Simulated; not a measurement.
# ZnSe/BeTe: band offsets and transmission through a thin layer, part 3 of 5

Is the second crystal in ZnSe/BeTe a barrier for electrons, for holes, or both? The lead is ZnSe zinc blende(001) and the layer set into it BeTe zinc blende(001), on a common net of side 4.002 Å (-1.4 % and +0.0 % against typed lattice constants near PBE's). Layer spacings come from each crystal relaxed along the normal on that net, and the joins take bond lengths estimated from both crystals. The first steps treat the bulk crystals alone. PBEsol has lattice constants of its own, so the true strain differs.

PBEsol DFT, plane waves, PAW files (the session's first sound run).

So far, slowest decay in the lead, at its filling level (Å⁻¹): step 6 (T(E) of the stack, stack ZnSe 14 / BeTe 2, barrier …) 0.0687.

### 7. Transmission through the layer, stack ZnSe 14 / BeTe 4, barrier thickness 5.92 Å

Level of this step: PBEsol DFT, plane waves, PAW files; ballistic transmission by layer matching, the first crystal as both leads.

System of this step: ZnSe (14) / BeTe (4). The cell holds 18 atoms: 7 Zn, 7 Se, 2 Be and 2 Te. Cell: a = 4.002 Å, b = 4.002 Å, c = 25.233 Å, α = 85.5°, β = 85.5°, γ = 90.0°. Regions: 0: ZnSe, 14 atoms (7 Zn and 7 Se); 1: BeTe, 4 atoms (2 Be and 2 Te). The structure's axis is c.

A thicker layer on the same net, with the same lead.

The input, input.yaml:

```yaml
crystal:
  lattice:
    - [4.002, 0.0, 0.0]
    - [0.0, 4.002, 0.0]
    - [2.001, 2.001, 25.0737847225]
  atoms:
    - { symbol: Zn, position: [0.0, 0.0, 0.0] }
    - { symbol: Se, position: [0.4720908404, -0.0279091596, 0.0558183191] }
    - { symbol: Zn, position: [0.4441816809, 0.4441816809, 0.1116366383] }
    - { symbol: Se, position: [-0.0837274787, 0.4162725213, 0.1674549574] }
    - { symbol: Zn, position: [-0.1116366383, -0.1116366383, 0.2232732765] }
    - { symbol: Se, position: [0.3604542022, -0.1395457978, 0.2790915957] }
    - { symbol: Zn, position: [0.3325450426, 0.3325450426, 0.3349099148] }
    - { symbol: Se, position: [-0.195364117, 0.304635883, 0.390728234] }
    - { symbol: Zn, position: [-0.2232732765, -0.2232732765, 0.4465465531] }
    - { symbol: Se, position: [0.2488175639, -0.2511824361, 0.5023648722] }
    - { symbol: Zn, position: [0.2209084043, 0.2209084043, 0.5581831914] }
    - { symbol: Se, position: [-0.3070007553, 0.1929992447, 0.6140015105] }
    - { symbol: Zn, position: [-0.3349099148, -0.3349099148, 0.6698198296] }
    - { symbol: Se, position: [0.1371809256, -0.3628190744, 0.7256381488] }
    - { symbol: Be, position: [0.1180524144, 0.1180524144, 0.7638951712] }
    - { symbol: Te, position: [-0.4096584298, 0.0903415702, 0.8193168596] }
    - { symbol: Be, position: [-0.4373692739, -0.4373692739, 0.8747385479] }
    - { symbol: Te, position: [0.0349198819, -0.4650801181, 0.9301602362] }
kpoints:
  mp_grid: { grid: [6, 6, 1] }
scf:
  occupations: { method: fermi_dirac, width: 0.02585 }
  max_iter: 120
hamiltonian:
  xc: pbesol
output:
  eigenvalues: true
  transmission:
    leads: [[6, 8]]
    kpoints: [[0.0, 0.0]]
    e_range: [-2.1, 2.6]
    de: 0.06
  write_potential: true
  write_density: true
  volumetric_format: npy
  elf: true
```

On the command line:

```sh
dft run input.yaml --threads 4 --pin off --max-ram 10240MiB --backend cpu --events-out ev --progress --plain --runs-dir out
```

Numbers of over 12 decimals in the logs are rounded to 6 here.

Log:

```text
Warning: crystal.symmetry: narrowed to the stabiliser of the k-point mesh — unitary ops 4 → 1; excluded 3 operations that carry a point of the 6×6×1 mesh (shift [0, 0, 0]) off the mesh (the run samples exactly the mesh kpoints.mp_grid names, as under crystal.symmetry.detect: false, and its converged state has the mesh's symmetry, not the crystal's; ε∞, the Born charges and the force constants of a linear response (`dielectric:` by the response, `phonons.method: dfpt`) are averaged over those of the crystal's operations that the state keeps within a tolerance, where `mesh_tensors`, `unaveraged_element` or `gamma_mean_max_change_ev_ang2` stands beside them; [rest of the remark cut]
[...]
Crystal: 18 atoms, lattice volume = 401.582 Å³
Basis set: ecut = 420 eV, 7823 PW (Γ)
Bands: 140, of which v1, the nominal top of the filled ones, is band 116 counted from 1 (115 counted from 0)
Symmetry: 1 space group operations
k-points: 20 of 36 (time reversal used)
[...]
SCF iter   1: F=—  HF=-74930.173170 eV  |F-HF|=—  |Δ(HF+E_count)|=         —  Δρ=3.70e-3  dr2=8.84e-2  ethr=1.77e-3  ⟨swp⟩=7.6  Hψ=11637  notcnv=0  defer=109
[...]
SCF iter   9: F=-74930.149910 eV  HF=-74930.149910 eV  |F-HF|=3.29e-8  |Δ(HF+E_count)|=   1.35e-7  Δρ=3.88e-6  dr2=6.51e-8  ethr=4.31e-11  ⟨swp⟩=8.8  Hψ=13318  notcnv=0
SCF 1 converged in 9 iterations: F = -74930.149910 eV  dr2 = 6.51e-8
[...]
transmission: 4 of 32 steps passed
transmission: 8 of 32 steps passed
[...]
transmission: 32 of 32 steps passed
SCF converged after 9 iterations
Free energy (F): -74930.149910 eV
[...]
Internal energy: -74930.149910 eV  (E = F + TS)
E sigma→0 (E₀):  -74930.149910 eV
Fermi energy:    7.984441 eV
[...]
--- Band table (eV; the first three rows and the last of 20) ---
  k-point 0: bands = [... 112 lower, 6.6839, 6.9823, 7.2124, 7.5082, 8.4441, 9.1898, 9.5027, 9.6700, ... 20 higher]
  k-point 1: bands = [... 112 lower, 6.6130, 6.6513, 6.9606, 7.1036, 9.3495, 9.4631, 9.8188, 10.0000, ... 20 higher]
  k-point 2: bands = [... 112 lower, 6.2938, 6.3931, 6.4099, 6.7382, 9.5143, 9.6637, 9.7882, 10.0636, ... 20 higher]
  k-point 19: bands = [... 112 lower, 4.6934, 4.7824, 4.8138, 4.9340, 9.6098, 9.7664, 9.9039, 10.0043, ... 20 higher]
--- Transmission ---
  basis      : 137 plane waves across, 32 finite elements along
  points     : 1, as listed
[...]
channels       : 0.000000e0 a spin
[...]
slowest decay  : 0.0493 /Å at (0.0000, 0.0000)
  junction   : crystal 0 to crystal 0, 9.10 to 31.37 Å
    transmission   : 0.000000e0 a spin
[...]
```

Run time: 47 s. Hardware: 4 threads of Arm Neoverse V2, shared host; peak memory 1.8 GiB.

Numbers from this step:

- free energy: -74930.1499 eV
- Fermi energy: 7.984 eV
- potential step in the lower lead: 7.9 meV

One spin. Table of transmission, mean over the listed wavevectors by energy, zero at the Fermi level:

| energy (eV) | transmission, mean over the listed wavevectors |
| --- | --- |
| -2.10 | 2.60 |
| -1.98 | 2.19 |
| -1.86 | 1.91 |
| -1.74 | 1.71 |
| -1.62 | 1.56 |
| -1.44 | 1.38 |
| -1.32 | 1.28 |
| -1.20 | 1.13 |
| -1.08 | 0 |
| -0.96 | 0 |
| -0.84 | 0 |
| -0.72 | 0 |
| -0.60 | 0 |
| -0.48 | 0 |
| -0.30 | 0 |
| -0.18 | 0 |
| -0.06 | 0 |
| 0.00 | 0 |
| 0.06 | 0 |
| 0.18 | 0.0396 |
| 0.30 | 0.0967 |
| 0.42 | 0.140 |
| 0.54 | 0.174 |
| 0.66 | 0.201 |
| 0.78 | 0.222 |
| 0.96 | 0.240 |
| 1.08 | 0.231 |
| 1.20 | 0.0361 |
| 1.26 | 0.521 |
| 1.32 | 0.413 |
| 1.44 | 0.385 |
| 1.56 | 0.403 |
| 1.68 | 0.777 |
| 1.80 | 0.664 |
| 1.92 | 0.494 |
| 2.10 | 0.210 |
| 2.22 | 0.823 |
| 2.34 | 1.13 |
| 2.46 | 1.26 |
| 2.58 | 1.30 |

Electrostatic potential energy in the ca plane at fractional y = 0.090, with atoms of Be and Te within 0.2 Å of it. With pseudopotentials it is smooth inside the atoms' cores, unlike the true potential.

Ten even steps from '0' (-14 eV) to '9' (12 eV), each cell a mean:
```
00489999999887413789999998645789999999888755
02689999999887423689999997412678899999997300
67777899999998756789999998523678899999996123
87422589999999888899999998756788999999996123
96111168999999999888889899888899999999987301
95022048999999999865678788999999999998777743
86111058999999999743467668999999999986324788
87522479999999999854567667899999999873000589
36777899999999999877788778999999999872000489
01689999999998888888899888999999999985001589
00489999999988656899999999888999999998646788
```
Columns run along c (16.0 Å, from fractional 0.00 to 0.63 of the cell; values clipped at the 3rd and 97th percentile), rows up along a (4.0 Å).

Valence density in the ca plane at fractional y = 0.090, with atoms of Be and Te within 0.2 Å of it. It is the smooth field of the valence electrons, not physical close to the nuclei.

Ten steps, logarithmic in the rise over the least value, from '0' (0 e/Å³) to '9' (14 e/Å³), each cell a mean:
```
23332110000001123321100000112222110000001246
23433210000001234543210000012333321000000123
23333210000000236874210000012357642100000011
22332110000000236874310000012479963100000000
11211100000001134653210000012489973200000000
11100000000111223332100000012368853100000000
10000000111123322211000000012335432100000000
10000000112245531100000000112222221000000011
10000000112246642100000001111221110000000123
11100000111234431100000001101111000000001235
12211100001112222110000001111111000000011248
```
Columns run along c (16.0 Å, from fractional 0.37 to 1.00 of the cell), rows up along a (4.0 Å). Atoms in or near the plane, at fractional coordinates: Be at (0.76, 0.12), Te at (0.82, 0.59).

ELF in the ca plane at fractional y = 0.090, with atoms of Be and Te within 0.2 Å of it. It is the smooth field of the valence electrons, not physical close to the nuclei.

Values, 6 rows by 16 columns, each cell a mean:
```
0.72 0.68 0.19 0.09 0.14 0.57 0.74 0.43 0.05 0.19 0.72 0.65 0.32 0.05 0.19 0.16
0.72 0.70 0.21 0.05 0.11 0.68 0.62 0.65 0.09 0.17 0.61 0.27 0.49 0.12 0.07 0.16
0.52 0.47 0.14 0.15 0.15 0.61 0.73 0.60 0.08 0.17 0.54 0.06 0.46 0.20 0.02 0.10
0.18 0.10 0.15 0.40 0.20 0.27 0.58 0.29 0.05 0.19 0.72 0.46 0.51 0.12 0.04 0.12
0.18 0.06 0.18 0.49 0.16 0.13 0.15 0.04 0.09 0.18 0.40 0.60 0.26 0.05 0.16 0.18
0.52 0.38 0.14 0.33 0.19 0.21 0.36 0.09 0.09 0.17 0.19 0.36 0.06 0.05 0.23 0.13
```
Columns run along c (16.0 Å, from fractional 0.37 to 1.00 of the cell), rows up along a (4.0 Å). Atoms in or near the plane, at fractional coordinates: Be at (0.76, 0.12), Te at (0.82, 0.59).

At the listed wavevectors the lead's channels close after -1.14 eV and open again at +0.12 eV (grid energies). At +0.32 eV, 0.2 eV over the upper of these grid energies, the mean transmission is 0.10, and at -1.34 eV it is 1.3. In the worse lead the potential repeats within 7.9 meV, which the program lets pass.

### 8. T(E) of the stack, stack ZnSe 14 / BeTe 6, barrier thickness 8.7 Å

System of this step: ZnSe (14) / BeTe (6). The cell holds 20 atoms: 7 Zn, 7 Se, 3 Be and 3 Te. Its edges and angles: a = 4.002 Å, b = 4.002 Å, c = 27.853 Å, α = 90.0°, β = 90.0°, γ = 90.0°. Regions: 0: ZnSe, 14 atoms (7 Zn and 7 Se); 1: BeTe, 6 atoms (3 Be and 3 Te). The structure's axis is c.

A thicker layer on the same net, with the same lead.

The input, input.yaml:

```yaml
crystal:
  lattice:
    - [4.002, 0.0, 0.0]
    - [0.0, 4.002, 0.0]
    - [0.0, 0.0, 27.8530476858]
  atoms:
    - { symbol: Zn, position: [0.0, 0.0, 0.0] }
    - { symbol: Se, position: [0.5, 0.0, 0.0502485952] }
    - { symbol: Zn, position: [0.5, 0.5, 0.1004971904] }
    - { symbol: Se, position: [0.0, 0.5, 0.1507457855] }
    - { symbol: Zn, position: [0.0, 0.0, 0.2009943807] }
    - { symbol: Se, position: [0.5, 0.0, 0.2512429759] }
    - { symbol: Zn, position: [0.5, 0.5, 0.3014915711] }
    - { symbol: Se, position: [0.0, 0.5, 0.3517401662] }
    - { symbol: Zn, position: [0.0, 0.0, 0.4019887614] }
    - { symbol: Se, position: [0.5, 0.0, 0.4522373566] }
    - { symbol: Zn, position: [0.5, 0.5, 0.5024859518] }
    - { symbol: Se, position: [0.0, 0.5, 0.5527345469] }
    - { symbol: Zn, position: [0.0, 0.0, 0.6029831421] }
    - { symbol: Se, position: [0.5, 0.0, 0.6532317373] }
    - { symbol: Be, position: [0.5, 0.5, 0.6876713561] }
    - { symbol: Te, position: [0.0, 0.5, 0.7375628975] }
    - { symbol: Be, position: [0.0, 0.0, 0.7874544389] }
    - { symbol: Te, position: [0.5, 0.0, 0.8373459803] }
    - { symbol: Be, position: [0.5, 0.5, 0.8872375217] }
    - { symbol: Te, position: [0.0, 0.5, 0.9371290631] }
kpoints:
  mp_grid: { grid: [6, 6, 1] }
scf:
  occupations: { method: fermi_dirac, width: 0.02585 }
  max_iter: 120
hamiltonian:
  xc: pbesol
output:
  eigenvalues: true
  transmission:
    leads: [[6, 8]]
    kpoints: [[0.0, 0.0]]
    e_range: [-2.1, 2.6]
    de: 0.06
  write_potential: true
  write_density: true
  volumetric_format: npy
```

Log:

```text
[...]
Crystal: 20 atoms, lattice volume = 446.095 Å³
Basis set: ecut = 420 eV, 8725 PW (Γ)
Bands: 150, of which v1, the nominal top of the filled ones, is band 125 counted from 1 (124 counted from 0)
Symmetry: 4 space group operations
[...]
k-points: 16 of 36
[...]
k-point 15: bands = [... 121 lower, 4.6647, 4.7245, 4.8782, 4.9352, 9.4788, 9.6802, 9.9018, 10.1874, ... 21 higher]
--- Transmission ---
  basis      : 137 plane waves across, 37 finite elements along
  points     : 1, as listed
[...]
channels       : 0.000000e0 a spin
[...]
slowest decay  : 0.0368 /Å at (0.0000, 0.0000)
  junction   : crystal 0 to crystal 0, 9.10 to 34.15 Å
    transmission   : 0.000000e0 a spin
[...]
[key lines of the parts left out:]
SCF converged after 9 iterations
Free energy (F): -81922.712716 eV
Fermi energy:    8.024501 eV
```

Wall time 42 s (4 threads); peak memory 2 GiB.

At the listed wavevectors the lead's channels close after -1.14 eV and open again at +0.12 eV (grid energies). At +0.32 eV, 0.2 eV over the upper of these grid energies, the mean transmission is 0.034, and at -1.34 eV it is 1.7. In the worse lead the potential repeats within 7.7 meV, which the program lets pass.

### 9. Transmission through the layer, stack ZnSe 14 / BeTe 8, barrier thickness 11.48 Å

System of this step: ZnSe (14) / BeTe (8). The cell holds 22 atoms: 7 Zn, 7 Se, 4 Be and 4 Te. Cell: a = 4.002 Å, b = 4.002 Å, c = 30.763 Å, α = 86.3°, β = 86.3°, γ = 90.0°. Regions: 0: ZnSe, 14 atoms (7 Zn and 7 Se); 1: BeTe, 8 atoms (4 Be and 4 Te). The structure's axis is c.

A thicker layer on the same net, with the same lead.

The input, input.yaml:

```yaml
crystal:
  lattice:
    - [4.002, 0.0, 0.0]
    - [0.0, 4.002, 0.0]
    - [2.001, 2.001, 30.6323106491]
  atoms:
    - { symbol: Zn, position: [0.0, 0.0, 0.0] }
    - { symbol: Se, position: [0.4771552245, -0.0228447755, 0.0456895509] }
    - { symbol: Zn, position: [0.4543104491, 0.4543104491, 0.0913791019] }
    - { symbol: Se, position: [-0.0685343264, 0.4314656736, 0.1370686528] }
    - { symbol: Zn, position: [-0.0913791019, -0.0913791019, 0.1827582037] }
    - { symbol: Se, position: [0.3857761227, -0.1142238773, 0.2284477547] }
    - { symbol: Zn, position: [0.3629313472, 0.3629313472, 0.2741373056] }
    - { symbol: Se, position: [-0.1599134283, 0.3400865717, 0.3198268565] }
    - { symbol: Zn, position: [-0.1827582037, -0.1827582037, 0.3655164075] }
    - { symbol: Se, position: [0.2943970208, -0.2056029792, 0.4112059584] }
    - { symbol: Zn, position: [0.2715522453, 0.2715522453, 0.4568955093] }
    - { symbol: Se, position: [-0.2512925301, 0.2487074699, 0.5025850603] }
    - { symbol: Zn, position: [-0.2741373056, -0.2741373056, 0.5482746112] }
    - { symbol: Se, position: [0.2030179189, -0.2969820811, 0.5939641621] }
    - { symbol: Be, position: [0.1873604591, 0.1873604591, 0.6252790817] }
    - { symbol: Te, position: [-0.3353219872, 0.1646780128, 0.6706439743] }
    - { symbol: Be, position: [-0.3580044334, -0.3580044334, 0.7160088669] }
    - { symbol: Te, position: [0.1193131203, -0.3806868797, 0.7613737594] }
    - { symbol: Be, position: [0.096630674, 0.096630674, 0.806738652] }
    - { symbol: Te, position: [-0.4260517723, 0.0739482277, 0.8521035446] }
    - { symbol: Be, position: [-0.4487342186, -0.4487342186, 0.8974684371] }
    - { symbol: Te, position: [0.0285833351, -0.4714166649, 0.9428333297] }
kpoints:
  mp_grid: { grid: [6, 6, 1] }
scf:
  occupations: { method: fermi_dirac, width: 0.02585 }
  max_iter: 120
hamiltonian:
  xc: pbesol
output:
  eigenvalues: true
  dos: { projected: true, e_range: [-5, 7], de: 0.05 }
  transmission:
    leads: [[6, 8]]
    kpoints: [[0.0, 0.0]]
    e_range: [-2.1, 2.6]
    de: 0.06
  write_potential: true
  write_density: true
  volumetric_format: npy
checkpoint:
  write: b8.run
  compress: false
  write_wavefunctions: false
```

Log:

```text
[...]
Crystal: 22 atoms, lattice volume = 490.607 Å³
Basis set: ecut = 420 eV, 9611 PW (Γ)
Bands: 161, of which v1, the nominal top of the filled ones, is band 134 counted from 1 (133 counted from 0)
Symmetry: 1 space group operations
k-points: 20 of 36 (time reversal used)
[...]
k-point 19: bands = [... 130 lower, 4.7250, 4.8077, 4.8234, 4.9276, 9.5168, 9.6053, 9.8050, 9.9163, ... 23 higher]
--- Transmission ---
  basis      : 137 plane waves across, 39 finite elements along
  points     : 1, as listed
[...]
channels       : 0.000000e0 a spin
[...]
slowest decay  : 0.0296 /Å at (0.0000, 0.0000)
  junction   : crystal 0 to crystal 0, 9.10 to 36.93 Å
    transmission   : 0.000000e0 a spin
[...]
[key lines of the parts left out:]
SCF converged after 9 iterations
Free energy (F): -88915.274662 eV
Fermi energy:    8.036152 eV
```

It took 71 s on 4 threads; peak memory 2.4 GiB; 4.6 min of CPU time.

One spin. Table of transmission, mean over the listed wavevectors by energy, zero at the Fermi level:

| energy (eV) | transmission, mean over the listed wavevectors |
| --- | --- |
| -1.980 | 1.57 |
| -1.800 | 1.43 |
| -1.620 | 1.43 |
| -1.380 | 1.74 |
| -1.260 | 2.76 |
| -1.200 | 0.658 |
| -1.020 | 0 |
| -0.780 | 0 |
| -0.600 | 0 |
| -0.420 | 0 |
| -0.180 | 0 |
| 0.000 | 0 |
| 0.180 | 0.00850 |
| 0.420 | 0.0166 |
| 0.600 | 0.0199 |
| 0.780 | 0.0216 |
| 1.020 | 0.0180 |
| 1.200 | 0.0332 |
| 1.380 | 0.0341 |
| 1.620 | 0.596 |
| 1.680 | 0.753 |
| 1.800 | 0.605 |
| 1.980 | 0.743 |
| 2.220 | 0.583 |
| 2.400 | 0.963 |

At the listed wavevectors the lead's channels close after -1.20 eV and open again at +0.06 eV (grid energies). At +0.26 eV, 0.2 eV over the upper of these grid energies, the mean transmission is 0.012, and at -1.40 eV it is 1.7. In the worse lead the potential repeats within 7.5 meV, which the program lets pass.

### 10. The series together

Times are for 4 threads of Arm Neoverse V2, shared host. Results by setting:

| no. | barrier thickness (Å) | potential step in the lower lead (meV) | time | memory (GiB) |
| --- | --- | --- | --- | --- |
| 1 | 3.14 | 10.5 | 30 s | 1.4 |
| 2 | 5.92 | 7.9 | 47 s | 1.8 |
| 3 | 8.7 | 7.7 | 42 s | 2.0 |
| 4 | 11.48 | 7.5 | 71 s | 2.4 |

The runs together. Table of transmission, mean over the listed wavevectors by energy, zero at the Fermi level:

| energy (eV) | 3.14 | 5.92 | 8.7 | 11.48 |
| --- | --- | --- | --- | --- |
| -1.9800 | 1.35 | 2.19 | 1.59 | 1.57 |
| -1.7400 | 1.38 | 1.71 | 2.11 | 1.42 |
| -1.6200 | 1.38 | 1.56 | 2.80 | 1.43 |
| -1.5600 | 1.38 | 1.49 | 2.90 | 1.46 |
| -1.5000 | 1.38 | 1.44 | 2.55 | 1.51 |
| -1.2600 | 1.33 | 1.22 | 1.31 | 2.76 |
| -1.0200 | 1.05 | 0 | 0 | 0 |
| -0.7800 | 0 | 0 | 0 | 0 |
| -0.4800 | 0 | 0 | 0 | 0 |
| -0.2400 | 0 | 0 | 0 | 0 |
| 0.0000 | 0 | 0 | 0 | 0 |
| 0.2400 | 0 | 0.0702 | 0.0264 | 0.0111 |
| 0.4800 | 0.422 | 0.158 | 0.0453 | 0.0179 |
| 0.7200 | 0.521 | 0.212 | 0.0483 | 0.0212 |
| 0.7800 | 0.526 | 0.222 | 0.0455 | 0.0216 |
| 1.0200 | 0.470 | 0.240 | 0.00155 | 0.0180 |
| 1.2600 | 0.183 | 0.521 | 0.310 | 0.0315 |
| 1.5000 | 0.176 | 0.389 | 0.144 | 0.0195 |
| 1.6800 | 0.625 | 0.777 | 0.844 | 0.753 |
| 1.7400 | 0.705 | 0.752 | 0.898 | 0.716 |
| 1.9800 | 1.05 | 0.396 | 0.551 | 0.743 |
| 2.2200 | 0.955 | 0.823 | 0.752 | 0.583 |
| 2.3400 | 1.18 | 1.13 | 1.14 | 0.819 |
| 2.5200 | 1.21 | 1.29 | 0.770 | 1.33 |

### 11. Aligning the bands

This step: Band offsets by the line-up of averaged potentials, PBEsol DFT, plane waves, PAW files.

The middles of both crystals in the thickest stack are taken as bulk-like. The averaged potential there ties each bulk run's band edges to one scale.

The input, align.yaml:

```yaml
offset:
  left: { bulk: { run: ZnSe.run }, window: [6.078, 11.676], period: 2.7992 }
  right: { bulk: { run: BeTe.run }, window: [22.285, 26.111], period: 2.7793 }
  interface: { run: b8.run, axis: 3 }
```

On the command line:

```sh
dft align-bands align.yaml -- --threads 4 --pin off
```

Log:

```text
valence offset +0.658 eV, conduction offset +1.180 eV (right less left)
  left: levels by pbesol on the potential of pbesol; from 6.08 to 11.68 Å its average varies by 0.0066 eV and climbs by +0.0065; the bulk's density to 0.00 %
  right: levels by pbesol on the potential of pbesol; from 22.29 to 26.11 Å its average varies by 0.0048 eV and climbs by -0.0038; the bulk's density to 0.00 %
  line-up +1.3100 eV
```

Elapsed: 0.07 s, on 4 threads.

This step gave:

```yaml
valence_band_offset: 0.6583 eV
conduction_band_offset: 1.180 eV
line_up_of_the_mean_potentials: 1.310 eV
climb_of_the_potential_across_the_left_window: 0.006536 eV
climb_of_the_potential_across_the_right_window: -0.003810 eV
```

The valence offset is +0.66 eV. Inside the windows the averaged potential varies by 0.0066 eV at most, within the program's limit of 0.03 eV. By hand: the valence edge lies +1.723 eV from the mean potential in the first crystal and +1.071 eV in the second, and the means differ by +1.310 eV across the join, so the offset is (+1.071) − (+1.723) + (+1.310) = +0.658 eV.

### 12. The alignment as a diagram

This step: Band alignment, PBEsol DFT, plane waves, PAW files.

No new run: the edges on one scale.

The band alignment (eV, zero at the valence edge of the left side):

|  | conduction bottom | valence top |
| --- | --- | --- |
| ZnSe (PBEsol) | 1.20 | 0.00 |
| BeTe (PBEsol) | 2.38 | 0.66 |

(Continued in part 4 of 5.)

[Logs are printed without paths, hosts, clocks, repeated set-up lines and the standing remarks that a program may print on its own settings, such as how far it seeks lower states.]

[Hosts, paths, dates, database ids (printed as entryN), source tags and the programs' standing remarks are cut or masked in the printed files.]
